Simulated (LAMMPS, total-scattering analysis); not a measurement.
# Bridging oxygens, network connectivity and Qⁿ classes of a nickel–sodium–calcium aluminosilicate glass, counted from its composition

## Problem

A glass has the composition 41 SiO₂ – 9 Al₂O₃ – 23 NiO – 8 Na₂O – 19 CaO in mol %. The viscosity of its melt and the resistance of the glass to water depend on how well its tetrahedra are joined. An oxygen shared by two tetrahedra is a bridge; one held by a single tetrahedron is non-bridging. A tetrahedron with $n$ bridges belongs to the class Q$^n$.

The composition is compared with a glass made by melting and quenching a periodic cell in classical molecular dynamics. The atom counts of that cell are used throughout, since the mole percentages are rounded. The shares of free oxygens (bound to no Si or Al) and of triclusters (oxygens bound to three) come from the simulation and are needed only in part 4.

| quantity | symbol | value | unit | origin |
| --- | --- | --- | --- | --- |
| atoms of Si in the cell | $N_{Si}$ | 148 | – | from the composition of the simulated cell |
| atoms of Al in the cell | $N_{Al}$ | 68 | – | from the composition of the simulated cell |
| atoms of O in the cell | $N_{O}$ | 576 | – | from the composition of the simulated cell |
| share of free oxygens | $f_0$ | 1.9 | % | computed [1] |
| share of oxygens with three formers | $f_3$ | 1.6 | % | computed [1] |

[1] Computed: LAMMPS, classical molecular dynamics, Morse and Coulomb pair potential with partial charges (Pedone and co-workers, 2006).

1. Find the number of bridging and non-bridging oxygens, and the mean number of bridges per tetrahedron.
2. Find the share of Q³ if bridges are placed at random, and if non-bridging oxygens avoid each other.
3. Count the mechanical constraints per network atom and compare them with the rigidity threshold.
4. Allow for free oxygens and triclusters, and decide whether the simulation bears out the counting.

## Solution

### Bond balance between formers and oxygens

Si and Al are taken as network formers, each bound to exactly four oxygens. Ni, Na and Ca are taken as modifiers, whose bonds are not counted. The number of formers is

$$T=N_{Si}+N_{Al}=148+68=216.$$

They have $4T$ bonds to oxygen. If every oxygen binds either one or two formers, counting the atoms and then the bonds gives

$$N_{BO}+N_{NBO}=N_O,\qquad 2N_{BO}+N_{NBO}=4T.$$

Twice the first equation less the second gives

$$N_{NBO}=2N_O-4T=2\times576-4\times216=288.$$

The bridging oxygens number $576-288=288$, and the non-bridging share is

$$f_{NBO}=100\times\frac{288}{576}=50.0\ \%.$$

The charge balance is already contained in this formula. With $M$ modifier oxide units (NiO, CaO or Na₂O), $N_O=2N_{Si}+\tfrac32N_{Al}+M$, so that $N_{NBO}=2M-N_{Al}$. Each modifier oxide makes two non-bridging oxygens, and each AlO₄ unit removes one by taking up modifier charge. Pure silica has none, as it should.

Each bridging oxygen supplies a bridge to two tetrahedra, hence

$$\bar n=\frac{2N_{BO}}{T}=4-\frac{N_{NBO}}{T}.$$

Here $N_{NBO}/T=288/216=1.33$, and $\bar n=4-1.33=2.67$.

### Random corners or avoiding corners

The mean does not fix the spread. Suppose first that each corner bridges independently with probability $p$. The share of tetrahedra with $n$ bridges is then

$$Q^n_{rand}=\binom4n p^n(1-p)^{4-n}.$$

Its mean follows from $n\binom4n=4\binom3{n-1}$:

$$\sum_{n=0}^{4}nQ^n_{rand}=4p\sum_{m=0}^{3}\binom3m p^m(1-p)^{3-m}=4p.$$

Therefore $p=\bar n/4=2.67/4=0.667$, and

$$Q^3_{rand}=100\times4\times0.667^3\times(1-0.667)=39.5\ \%.$$

Since $p$ is two thirds, the classes from Q⁰ to Q⁴ stand in the ratio 1 : 8 : 24 : 32 : 16, or roughly 1, 10, 30, 40 and 20 %.

Suppose instead that non-bridging oxygens spread as evenly as they can. Only Q² and Q³ then occur. With fractions $x_2+x_3=1$ and $2x_2+3x_3=\bar n$, elimination gives $x_3=\bar n-2$:

$$Q^3_{bin}=100\times(2.67-2)=67.0\ \%.$$

The remaining third are Q².

### Constraints and rigidity

An atom with $r$ bonds has $r/2$ stretching constraints, because each bond is shared by two atoms. For $r\ge2$ the first pair of bonds fixes one angle and every further bond needs two, which makes $1+2(r-2)=2r-3$ angular constraints:

$$n_c=\frac r2+(2r-3).$$

This gives 7 for a former and 2 for a bridging oxygen. A non-bridging oxygen has no angle within the network and keeps only ½. Averaged over formers and oxygens,

$$n_c=\frac{7\times216+2\times288+288/2}{216+576}=2.82.$$

An atom has three degrees of freedom, so the threshold is three constraints. The network falls short by 0.18, but this does not settle whether the glass is rigid. Releasing the angle at every bridging oxygen would remove $288/792$, about 0.4 per atom, while the omitted bonds to modifier ions would add constraints. Both effects matter on the scale of the shortfall.

### Free oxygens and triclusters

Let $N_k$ be the number of oxygens bound to $k$ formers. The two balances become

$$N_0+N_1+N_2+N_3=N_O,\qquad N_1+2N_2+3N_3=4T,$$

and the same elimination gives

$$N_1+2N_0-N_3=2N_O-4T.$$

The simulated oxygens are distributed as follows, with bonds counted out to the first minimum of each pair function.

Oxygens by number of formers bound, simulated glass (computed: LAMMPS, classical molecular dynamics, Morse and Coulomb pair potential with partial charges (Pedone and co-workers, 2006)):

| formers bound | share (%) |
| --- | --- |
| 0 | 1.90 |
| 1 | 46.7 |
| 2 | 49.8 |
| 3 or more | 1.60 |

Dividing the balance by $N_O$ and using the simulated shares $f_0$ and $f_3$,

$$f_1'=f_{NBO}-2f_0+f_3=50.0-2\times1.9+1.6=47.8\ \%.$$

This is a correction after the event, since its two inputs come from the simulation it is compared with.

The simulated tetrahedra fall into these classes:

Qⁿ classes over all tetrahedra, simulated glass (computed: LAMMPS, classical molecular dynamics, Morse and Coulomb pair potential with partial charges (Pedone and co-workers, 2006)):

| n | share (%) |
| --- | --- |
| 0 | 2.73 |
| 1 | 5.36 |
| 2 | 32.7 |
| 3 | 35.5 |
| 4 | 23.8 |

| step | symbol | value | unit |
| --- | --- | --- | --- |
| network formers | $T$ | 216.0 | – |
| non-bridging oxygens | $N_{NBO}$ | 288.0 | – |
| share of the oxygens that are non-bridging | $f_{NBO}$ | 50.0 | % |
| non-bridging oxygens a tetrahedron | $NBO/T$ | 1.33 | – |
| mean number of bridges a tetrahedron | $\bar n$ | 2.67 | – |
| probability that a corner bridges | $p$ | 0.667 | – |
| share of Q3, random model | $Q^3_{rand}$ | 39.5 | % |
| share of Q3, two-class model | $Q^3_{bin}$ | 67.0 | % |
| constraints an atom of the network (formers and oxygens): 7 a tetrahedral atom, 2 a bridging, ½ a non-bridging oxygen | $n_c$ | 2.82 | – |
| non-bridging share allowed for free oxygens and triclusters | $f_1'$ | 47.8 | % |

### Counting against the simulated glass

The reference is a calculation with a fitted classical potential, neither an electronic-structure result nor a measurement.

| quantity | estimate | reference | unit | estimate less reference |
| --- | --- | --- | --- | --- |
| share of non-bridging oxygens | 50.0 | 46.7 (a) | % | +3.3 |
| the same with free oxygens and triclusters counted | 47.8 | 46.7 (a) | % | +1.1 |
| mean number of bridges | 2.67 | 2.72 (a) | – | −0.050 |
| share of Q3, random model | 39.5 | 35.5 (a) | % | +4.00 |
| share of Q3, two-class model | 67.0 | 35.5 (a) | % | +31.5 |

(a) Full calculation, as in [1].

The simple count puts the non-bridging share 3.3 percentage points too high. Free oxygens and triclusters together account for 2.2 of these. The remaining 1.1 can be traced by the bond balance itself: if the mean coordination of the formers is $z$ instead of 4, $N_1$ falls by $(z-4)T$. The remainder is about six bonds in the cell, or $z-4\approx0.03$, and the simulation shows where they sit: about 9 % of the aluminium atoms have five or six oxygen neighbours within the chosen cutoffs, while silicon is almost always fourfold.

The bridging share looks better than it deserves, at 50.0 % counted against 49.8 % simulated. Solving the balances for $N_2$ gives $N_2=zT-N_O+N_0-2N_3$. Free oxygens and extra former bonds raise the number of two-former bridges, triclusters lower it, and here the effects nearly cancel.

The mean number of bridges is low by 0.05. If a corner at a tricluster is counted as bridging, the 2.2 points found above raise $\bar n$ by about 0.06, which is the size and sign required.

For Q³ the random model is 4.0 points high. The statistical scatter of such a share among 216 tetrahedra is about $\sqrt{\tfrac13\cdot\tfrac23/216}$, or 3 points, so this counts as agreement. The two-class model misses by 31.5 points and is ruled out for the simulated glass. Its Q² share happens to match, but it allows no Q⁴, where the simulation has 23.8 %. Strict independence is not proved either: Q¹ holds 5.36 % against roughly 10 % in the random model, a gap of more than twice its scatter. Nor are all tetrahedra alike: in the simulation about half of the AlO₄ units are Q⁴, but only about one in ten of the SiO₄ units, and this difference helps to broaden the overall spread.

The simulation thus bears out the count of about half the oxygens bridging and between two and three bridges per tetrahedron, and it favours a broad spread of classes. The spread is the result least safely carried over to a real glass, because a simulated quench is extremely fast and freezes in the disorder of a hot melt; slower cooling may sort the corners more evenly. Nickel is a further doubt particular to this composition. In the simulation about 60 % of the nickel has only four oxygen neighbours, and any nickel counted as a former would make the network more connected than a count that treats all of it as a modifier.

Measured cost of a run of the study that this comes from (LAMMPS, dynamics of 33866 steps in all, Na54Ca69Al68Si148Ni82O576, 997 atoms): 5.1 min on 1 thread of Intel Xeon Platinum 8259CL at 2.50GHz (Skylake/Cascade Lake), shared host.
